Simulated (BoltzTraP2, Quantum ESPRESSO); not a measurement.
# Band extrema and thermoelectric coefficients of SnO2 (invented, CdI2 type), part 2 of 7

How do electrons and holes move in SnO2 (invented, CdI2 type)? Find the band edges, their curvature and the transport coefficients against doping.

Quantum ESPRESSO 7.5; DFT LDA, scalar-relativistic, plane waves, PseudoDojo norm-conserving pseudopotentials.

So far, gap on the ground-state mesh (eV): step 2 (a first look on a coarse mesh) 1.29.

## 3. Relaxing the structure

Band edges move by tens of meV for each per cent of volume, so cell and ions are relaxed before anything is read from the bands.

relax.in

```
 &control
    calculation='vc-relax',
    prefix='x',
    outdir='./tmp',
    pseudo_dir='./pseudo',
    tprnfor=.true.,
    tstress=.true.,
    forc_conv_thr=2.0d-05,
    etot_conv_thr=1.0d-07,
    nstep=40,
 /
 &system
    ibrav=0,
    nat=3,
    ntyp=2,
    ecutwfc=84.0,
    occupations='fixed',
    nbnd=15,
 /
 &electrons
    conv_thr=1.0d-11,
    mixing_beta=0.7,
    electron_maxstep=100,
 /
 &ions
 /
 &cell
    press_conv_thr=0.1,
 /
ATOMIC_SPECIES
 Sn    118.7100  Sn.upf
 O      15.9990  O.upf
CELL_PARAMETERS angstrom
     3.323400575    0.000000000    0.000000000
    -1.661700287    2.878149325    0.000000000
     0.000000000    0.000000000    5.613550000
ATOMIC_POSITIONS crystal
 Sn     0.000000000   0.000000000   0.000000000
 O      0.333333333   0.666666667   0.241696000
 O      0.666666667   0.333333333   0.758304000
K_POINTS automatic
 9 9 4 0 0 0
```

Command:

```bash
OMP_NUM_THREADS=1 mpirun -n 4 pw.x -nk 4 -in relax.in > relax.out
```

The program printed:

```text
[banner, memory and clock lines left out]
Program PWSCF v.7.5

     Message from routine setup:
     using ibrav=0 with symmetry is DISCOURAGED, use correct ibrav instead

     G-vector sticks info

     bravais-lattice index     =            0
     lattice parameter (alat)  =       6.2803  a.u.
     unit-cell volume          =     362.3516 (a.u.)^3
     number of atoms/cell      =            3
     number of atomic types    =            2
     number of electrons       =        26.00
     number of Kohn-Sham states=           15
     kinetic-energy cutoff     =      84.0000  Ry
     charge density cutoff     =     336.0000  Ry
     scf convergence threshold =      1.0E-11
     mixing beta               =       0.7000
     number of iterations used =            8  plain     mixing
     energy convergence thresh.=      1.0E-07
     force convergence thresh. =      2.0E-05
     press convergence thresh. =      1.0E-01
     Exchange-correlation= SLA  PW   NOGX NOGC
                           (   1   4   0   0   0   0   0)
     nstep                     =           40

     celldm(1)=   6.280317  celldm(2)=   0.000000  celldm(3)=   0.000000
     celldm(4)=   0.000000  celldm(5)=   0.000000  celldm(6)=   0.000000

     crystal axes: (cart. coord. in units of alat)
               a(1) = (   1.000000   0.000000   0.000000 )
               a(2) = (  -0.500000   0.866025   0.000000 )
               a(3) = (   0.000000   0.000000   1.689098 )

     reciprocal axes: (cart. coord. in units 2 pi/alat)
               b(1) = (  1.000000  0.577350 -0.000000 )
               b(2) = (  0.000000  1.154701  0.000000 )
               b(3) = (  0.000000 -0.000000  0.592032 )

     PseudoPot. # 1 for Sn read from file:
     ./pseudo/Sn.upf
     Pseudo is Norm-conserving + core correction, Zval = 14.0
     Using radial grid of 1608 points,  6 beta functions with:
                l(1) =   0
                l(2) =   0
                l(3) =   1
                l(4) =   1
                l(5) =   2
                l(6) =   2

     PseudoPot. # 2 for O  read from file:
     ./pseudo/O.upf
     Pseudo is Norm-conserving + core correction, Zval =  6.0
     Using radial grid of  926 points,  5 beta functions with:
                l(1) =   0
                l(2) =   0
                l(3) =   1
                l(4) =   1
                l(5) =   2

     atomic species   valence    mass     pseudopotential
     Sn               14.00   118.71000     Sn( 1.00)
     O                 6.00    15.99900     O ( 1.00)

     12 Sym. Ops., with inversion, found

   Cartesian axes

     site n.     atom                  positions (alat units)
         1        Sn     tau(   1) = (   0.0000000   0.0000000   0.0000000  )
         2        O      tau(   2) = (  -0.0000000   0.5773503   0.4082483  )
         3        O      tau(   3) = (   0.5000000   0.2886751   1.2808499  )

     number of k points=    43
                       cart. coord. in units 2pi/alat
        k(    1) = (   0.0000000   0.0000000   0.0000000), wk =   0.0061728
        k(    2) = (   0.0000000   0.0000000   0.1480080), wk =   0.0123457
        k(    3) = (   0.0000000   0.0000000  -0.2960159), wk =   0.0061728
        k(    4) = (   0.0000000   0.1283001   0.0000000), wk =   0.0370370
        k(    5) = (   0.0000000   0.1283001   0.1480080), wk =   0.0370370
        k(    6) = (   0.0000000   0.1283001  -0.2960159), wk =   0.0370370
        k(    7) = (   0.0000000   0.2566001   0.0000000), wk =   0.0370370
        k(    8) = (   0.0000000   0.2566001   0.1480080), wk =   0.0370370
        k(    9) = (   0.0000000   0.2566001  -0.2960159), wk =   0.0370370
        k(   10) = (   0.0000000   0.3849002   0.0000000), wk =   0.0370370
        k(   11) = (   0.0000000   0.3849002   0.1480080), wk =   0.0370370
        k(   12) = (   0.0000000   0.3849002  -0.2960159), wk =   0.0370370
        k(   13) = (   0.0000000   0.5132002   0.0000000), wk =   0.0370370
        k(   14) = (   0.0000000   0.5132002   0.1480080), wk =   0.0370370
        k(   15) = (   0.0000000   0.5132002  -0.2960159), wk =   0.0370370
        k(   16) = (   0.1111111   0.1924501   0.0000000), wk =   0.0370370
[...]
Dense  grid:    37693 G-vectors     FFT dimensions: (  40,  40,  64)

     Initial potential from superposition of free atoms

     starting charge      25.9988, renormalised to      26.0000
     Starting wfcs are   17 randomized atomic wfcs

     per-process dynamical memory:    37.8 Mb

     Self-consistent Calculation

     iteration #  1     ecut=    84.00 Ry     beta= 0.70
     Davidson diagonalization with overlap
     ethr =  1.00E-02,  avg # of iterations =  2.0

     total energy              =    -222.57193804 Ry
     estimated scf accuracy    <       0.80763105 Ry

     iteration #  2     ecut=    84.00 Ry     beta= 0.70
     Davidson diagonalization with overlap
     ethr =  3.11E-03,  avg # of iterations =  3.2

     total energy              =    -222.63736226 Ry
     estimated scf accuracy    <       2.46095361 Ry

     iteration #  3     ecut=    84.00 Ry     beta= 0.70
     Davidson diagonalization with overlap
     ethr =  3.11E-03,  avg # of iterations =  3.0

     total energy              =    -223.03215121 Ry
     estimated scf accuracy    <       0.00659761 Ry

     iteration #  4     ecut=    84.00 Ry     beta= 0.70
     Davidson diagonalization with overlap
     ethr =  2.54E-05,  avg # of iterations =  4.9

     total energy              =    -223.03759493 Ry
     estimated scf accuracy    <       0.00948127 Ry

     iteration #  5     ecut=    84.00 Ry     beta= 0.70
     Davidson diagonalization with overlap
     ethr =  2.54E-05,  avg # of iterations =  2.0

     total energy              =    -223.03778139 Ry
     estimated scf accuracy    <       0.00139648 Ry

     iteration #  6     ecut=    84.00 Ry     beta= 0.70
     Davidson diagonalization with overlap
     ethr =  5.37E-06,  avg # of iterations =  2.1

     total energy              =    -223.03801867 Ry
     estimated scf accuracy    <       0.00000946 Ry

     iteration #  7     ecut=    84.00 Ry     beta= 0.70
     Davidson diagonalization with overlap
     ethr =  3.64E-08,  avg # of iterations =  4.2

     total energy              =    -223.03802395 Ry
     estimated scf accuracy    <       0.00002785 Ry

     iteration #  8     ecut=    84.00 Ry     beta= 0.70
     Davidson diagonalization with overlap
     ethr =  3.64E-08,  avg # of iterations =  2.1

     total energy              =    -223.03802732 Ry
     estimated scf accuracy    <       0.00000052 Ry

[...]
k(   39) = (  -0.0000000   0.4021336  -0.1866420), wk =   0.0370370
        k(   40) = (  -0.0000000   0.5361781  -0.1866420), wk =   0.0370370
        k(   41) = (  -0.1160860   0.3351113  -0.1866420), wk =   0.0740741
        k(   42) = (  -0.1160860   0.4691558  -0.1866420), wk =   0.0740741
        k(   43) = (  -0.2321719   0.5361781  -0.1866420), wk =   0.0740741

     Dense  grid:    27403 G-vectors     FFT dimensions: (  36,  36,  50)

     Initial potential from superposition of free atoms

     starting charge      25.9988, renormalised to      26.0000
     Starting wfcs are   17 randomized atomic wfcs

     per-process dynamical memory:    30.0 Mb

     Self-consistent Calculation

[...]
total energy              =    -223.19674114 Ry
[...]
iteration #  6     ecut=    84.00 Ry     beta= 0.70
     Davidson diagonalization with overlap
     ethr =  9.13E-07,  avg # of iterations =  2.5

     total energy              =    -223.19683122 Ry
     estimated scf accuracy    <       0.00005699 Ry

     iteration #  7     ecut=    84.00 Ry     beta= 0.70
     Davidson diagonalization with overlap
     ethr =  2.19E-07,  avg # of iterations =  2.0

     total energy              =    -223.19683553 Ry
     estimated scf accuracy    <       0.00000412 Ry

     iteration #  8     ecut=    84.00 Ry     beta= 0.70
     Davidson diagonalization with overlap
     ethr =  1.59E-08,  avg # of iterations =  2.4

     total energy              =    -223.19683637 Ry
     estimated scf accuracy    <       0.00000008 Ry

     iteration #  9     ecut=    84.00 Ry     beta= 0.70
     Davidson diagonalization with overlap
     ethr =  2.93E-10,  avg # of iterations =  3.6

     total energy              =    -223.19683641 Ry
     estimated scf accuracy    <          2.4E-09 Ry

     iteration # 10     ecut=    84.00 Ry     beta= 0.70
     Davidson diagonalization with overlap
     ethr =  9.30E-12,  avg # of iterations =  2.0

     total energy              =    -223.19683641 Ry
     estimated scf accuracy    <          1.3E-09 Ry

     iteration # 11     ecut=    84.00 Ry     beta= 0.70
     Davidson diagonalization with overlap
     ethr =  5.15E-12,  avg # of iterations =  2.0

     total energy              =    -223.19683641 Ry
     estimated scf accuracy    <          6.4E-12 Ry

     iteration # 12     ecut=    84.00 Ry     beta= 0.70
     Davidson diagonalization with overlap
     ethr =  1.00E-13,  avg # of iterations =  2.0

     total energy              =    -223.19683641 Ry
     estimated scf accuracy    <          1.1E-12 Ry

     iteration # 13     ecut=    84.00 Ry     beta= 0.70
     Davidson diagonalization with overlap
     ethr =  1.00E-13,  avg # of iterations =  1.0

     End of self-consistent calculation

[...]
k =-0.0000-0.0000 0.1866 (  3463 PWs)   bands (ev):

[...]
k = 0.0000 0.0000-0.3733 (  3432 PWs)   bands (ev):

[...]
k =-0.0000 0.1340 0.0000 (  3407 PWs)   bands (ev):

[...]
k =-0.0000 0.1340 0.1866 (  3422 PWs)   bands (ev):

[...]
k =-0.0000 0.2681 0.0000 (  3411 PWs)   bands (ev):

[...]
k =-0.0000 0.2681 0.1866 (  3422 PWs)   bands (ev):

[...]
k =-0.0000 0.4021 0.0000 (  3415 PWs)   bands (ev):

[...]
k =-0.0000 0.4021 0.1866 (  3424 PWs)   bands (ev):

[...]
k =-0.0000 0.5362 0.0000 (  3436 PWs)   bands (ev):

[...]
k =-0.0000 0.5362 0.1866 (  3422 PWs)   bands (ev):

[...]
k =-0.0000 0.5362-0.3733 (  3424 PWs)   bands (ev):

[...]
k = 0.1161 0.2011-0.3733 (  3436 PWs)   bands (ev):

[...]
k = 0.1161 0.3351-0.3733 (  3432 PWs)   bands (ev):

[...]
k = 0.1161 0.4692-0.3733 (  3418 PWs)   bands (ev):

[...]
k = 0.1161 0.6032 0.0000 (  3432 PWs)   bands (ev):

[...]
k = 0.1161 0.6032 0.1866 (  3429 PWs)   bands (ev):

[...]
k = 0.1161 0.6032-0.3733 (  3412 PWs)   bands (ev):

[...]
k = 0.2322 0.4021 0.0000 (  3429 PWs)   bands (ev):

[...]
k = 0.2322 0.4021 0.1866 (  3409 PWs)   bands (ev):

[...]
k = 0.2322 0.4021-0.3733 (  3416 PWs)   bands (ev):

[...]
k = 0.2322 0.5362 0.0000 (  3437 PWs)   bands (ev):

[...]
k = 0.2322 0.5362 0.1866 (  3416 PWs)   bands (ev):

[...]
k = 0.2322 0.5362-0.3733 (  3412 PWs)   bands (ev):

[...]
k = 0.3483 0.6032 0.0000 (  3411 PWs)   bands (ev):

[...]
k = 0.3483 0.6032 0.1866 (  3429 PWs)   bands (ev):

[...]
k = 0.3483 0.6032-0.3733 (  3408 PWs)   bands (ev):

   -12.6972 -12.6972 -11.9997 -11.9997 -11.9127  -7.8627  -7.8627   0.7843
     3.3855   3.3855   4.3280   7.5277   7.5277  13.9479  16.4007

          k =-0.0000 0.1340-0.1866 (  3422 PWs)   bands (ev):

   -12.4119 -12.3201 -12.1980 -11.9812 -11.9477 -10.3550  -8.2938   3.5937
     5.1981   5.7009   6.4154   6.7860   7.0310  10.8953  13.7661

          k =-0.0000 0.2681-0.1866 (  3422 PWs)   bands (ev):

   -12.6395 -12.2036 -12.1232 -12.0283 -11.9459 -10.0921  -7.8054   2.8056
     4.1026   5.1224   6.1333   6.9136   7.2892  11.9688  14.4464

          k =-0.0000 0.4021-0.1866 (  3424 PWs)   bands (ev):

   -12.9199 -12.1195 -12.0734 -11.9849 -11.9060  -9.6649  -7.3485   1.6965
     3.3696   4.5890   6.0110   6.9589   7.3720  12.8812  14.4207

          k =-0.0000 0.5362-0.1866 (  3422 PWs)   bands (ev):

   -13.0863 -12.1343 -12.0660 -11.8999 -11.8531  -9.2691  -7.1438   0.9850
     2.9606   4.2772   6.0381   6.9624   7.3087  13.0597  14.5722

          k =-0.1161 0.3351-0.1866 (  3422 PWs)   bands (ev):

   -12.7658 -12.2596 -12.0621 -12.0127 -11.9190  -9.7593  -7.5176   2.0903
     3.6175   4.8087   6.0471   6.6270   7.4464  12.6566  14.9312

          k =-0.1161 0.4692-0.1866 (  3419 PWs)   bands (ev):

   -12.9732 -12.1979 -12.0980 -11.9529 -11.8719  -9.2506  -7.2458   1.2047
     3.1299   4.2900   5.8621   6.7822   7.4310  13.2417  14.9093

          k =-0.2322 0.5362-0.1866 (  3416 PWs)   bands (ev):

   -12.8914 -12.4335 -12.0615 -11.9612 -11.8909  -8.5698  -7.4035   0.8096
     3.2593   3.8765   5.1629   6.8991   7.3926  13.6727  16.0986

     highest occupied, lowest unoccupied level (ev):     7.6067    9.4733

!    total energy              =    -223.19683641 Ry
     estimated scf accuracy    <          8.4E-14 Ry

     The total energy is the sum of the following terms:
     one-electron contribution =     -81.26131926 Ry
     hartree contribution      =      59.07748301 Ry
     xc contribution           =     -60.09414872 Ry
     ewald contribution        =    -140.91885144 Ry

     convergence has been achieved in  13 iterations

     Forces acting on atoms (cartesian axes, Ry/au):

     atom    1 type  1   force =     0.00000000   -0.00000000    0.00000000
     atom    2 type  2   force =    -0.00000000   -0.00000000    0.00000094
     atom    3 type  2   force =     0.00000000   -0.00000000   -0.00000094

     Total force =     0.000001     Total SCF correction =     0.000000
     SCF correction compared to forces is large: reduce conv_thr to get better values

     Computing stress (Cartesian axis) and pressure

          total   stress  (Ry/bohr**3)                   (kbar)     P=       -0.40
  -0.00000258   0.00000000  -0.00000000           -0.38        0.00       -0.00
   0.00000000  -0.00000258  -0.00000000            0.00       -0.38       -0.00
  -0.00000000  -0.00000000  -0.00000293           -0.00       -0.00       -0.43

     XML data file, charge density, pseudopotentials, collected wavefunctions
```

It took 3.6 min on 4 MPI ranks of Arm Neoverse V1, shared host; peak memory 0.09 GiB.

Relaxation path:

| step | energy less that of the first step (eV) | largest force (eV/Å) | volume (Å³) |
| --- | --- | --- | --- |
| 1 | 0.0000 | 3.9279 | 53.69 |
| 2 | -1.4635 | 2.6813 | 47.16 |
| 3 | -1.8993 | 1.0978 | 38.75 |
| 4 | -2.1053 | 0.5654 | 42.29 |
| 5 | -2.1313 | 0.2482 | 41.94 |
| 6 | -2.1458 | 0.0085 | 41.79 |
| 7 | -2.1483 | 0.0902 | 41.79 |
| 8 | -2.1487 | 0.0912 | 41.77 |
| 9 | -2.1493 | 0.0884 | 41.72 |
| 10 | -2.1501 | 0.0844 | 41.61 |
| 11 | -2.1513 | 0.0794 | 41.43 |
| 12 | -2.1531 | 0.0730 | 41.13 |
| 13 | -2.1556 | 0.0637 | 40.66 |
| 14 | -2.1585 | 0.0471 | 39.91 |
| 15 | -2.1601 | 0.0085 | 39.00 |
| 16 | -2.1607 | 0.0117 | 39.09 |
| 17 | -2.1613 | 0.0198 | 39.04 |
| 18 | -2.1613 | 0.0061 | 39.02 |
| 19 | -2.1613 | 0.0002 | 39.01 |
| 20 | -2.1613 | 0.0000 | 39.01 |
| 21 | -2.1607 | 0.0000 | 39.01 |

| cell as run | before | after | change |
| --- | --- | --- | --- |
| a (Å) | 3.323 | 3.181 | -4.3 % |
| b (Å) | 3.323 | 3.181 | -4.3 % |
| c (Å) | 5.614 | 4.452 | -20.7 % |
| volume (Å³/atom) | 17.90 | 13.00 | -27.4 % |

The atoms that moved most (Å, as changes of fractional coordinates times the final cell):

```
atom     dx     dy      dz  length
  O2  0.000  0.000  -0.088   0.088
  O3  0.000  0.000   0.088   0.088
```

The relaxed structure:

```
CELL_PARAMETERS angstrom
3.18098 0.00000 0.00000
-1.59049 2.75481 0.00000
0.00000 0.00000 4.45157
ATOMIC_POSITIONS crystal
Sn 0.00000 0.00000 0.00000
O 0.33333 0.66667 0.22183
O 0.66667 0.33333 0.77817
```

This step gave:

```
free energy                  : -3036.7477 eV
energy per atom              : -1012.2492 eV
volume per atom              : 13.00 Å³
pressure                     : -0.03967 GPa
gap on the ground-state mesh : 1.867 eV
```

The relaxation ends with a largest force of 2.4e-5 eV/Å.

[end of part 2 of 7]

[Launcher and loader lines and one remark on files are left out of these logs.]

[Logs are printed without paths, hosts, clocks, repeated set-up lines and the standing remarks that a program may print on its own settings, such as how far it seeks lower states.]

[Hosts, paths, dates, database ids (printed as entryN), source tags and the programs' standing remarks are cut or masked in the printed files.]
